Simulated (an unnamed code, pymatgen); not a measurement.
## Indexing a powder pattern

A single-phase powder gives the lines below with neutrons of λ = 1 Å. It contains Mo and Ga. Its calculated density is 8.21 g/cm³.

Calculated pattern (pymatgen): kinematic powder neutron diffraction, constant wavelength, bound coherent scattering lengths of natural elements, Lorentz factor 1/(sin² θ cos θ), nuclear scattering alone, isotropic B of 1.02 Å² (Mo) and 1.07 Å² (Ga). Listed are lines of intensity 0.1 or more between 1° and 50°.

2θ in degrees (relative intensity): 25.404 (100), 27.017 (22), 30.550 (34), 41.231 (35), 43.750 (15), 46.761 (26)

**Task.** Index the lines, give the cell and say what the absences tell of the space group.

A cell with tetragonal axes accounts for every line: 1/d² = (h² + k²)/a² + l²/c². Least squares over the listed lines gives 1/a² = 0.069408 and 1/c² = 0.013641 Å⁻².

```
2θ (°)  1/d² obs  hkl  1/d² calc
25.404   0.19339  112    0.19338
27.017   0.21826  004    0.21826
30.550   0.27763  200    0.27763
41.231   0.49588  204    0.49589
43.750   0.55527  220    0.55527
46.761   0.62991  116    0.62990
```

Cell: a = 3.7957 Å, c = 8.5619 Å; volume 123.4 Å³.

A caution: the listed lines alone also index on a primitive cell 4 times smaller. The lines that need the cell above are too weak to be listed or lie outside the range, so it follows only from the chemistry or from better data.

In the true cell: All indices obey h+k+l=2n, so the lattice is body-centred (I). The space group sets no further condition on zones or rows. Absences alone leave I4, I-4, I4/m, I422, I4mm, I-4m2, I-42m and I4/mmm; intensities must choose among them. The listed lines don't settle it: they also obey conditions that the true group lacks (for one, 0kl: l=2n; hk0: k=2n; hhl: 2h+l=4n), since the lines that break them are weak, overlapped or out of range. Groups such as I4_1/acd, I4_1cd, I4_1/amd, I4_1md, I-42d, I4cm, I-4c2 and I4/mcm, each with conditions of its own, can't be excluded from this list.

The cell's mass is ρV/1.6605 = 610 u, which 2 × Ga3Mo (305.11 u each) matches.

The pattern was computed from this structure, Ga3Mo, I4/mmm (no. 139):

```csv
site,atom,x,y,z
2a,Mo,0,0,0
4d,Ga,1/2,0,1/4
2b,Ga,1/2,1/2,0
```

The structure is made up (other elements in a known structure type) and was relaxed with DFT (PBE) in that symmetry; it need not be stable.

Wall times of the underlying runs (Ga3Mo), all on 4 threads of Arm Neoverse V2, shared host:

| program | run | level | atoms | k-mesh | cutoff | wall time |
| --- | --- | --- | --- | --- | --- | --- |
| pymatgen | neutron powder pattern | – | – | – | – | 1.3 s |
| unnamed code | cell relaxation | PBE | 4 | 10×10×10 | 420 eV | 15 s |

[Logs are printed without paths, hosts, clocks, repeated set-up lines and the standing remarks that a program may print on its own settings, such as how far it seeks lower states.]

[A formula made up here can match a known compound.]
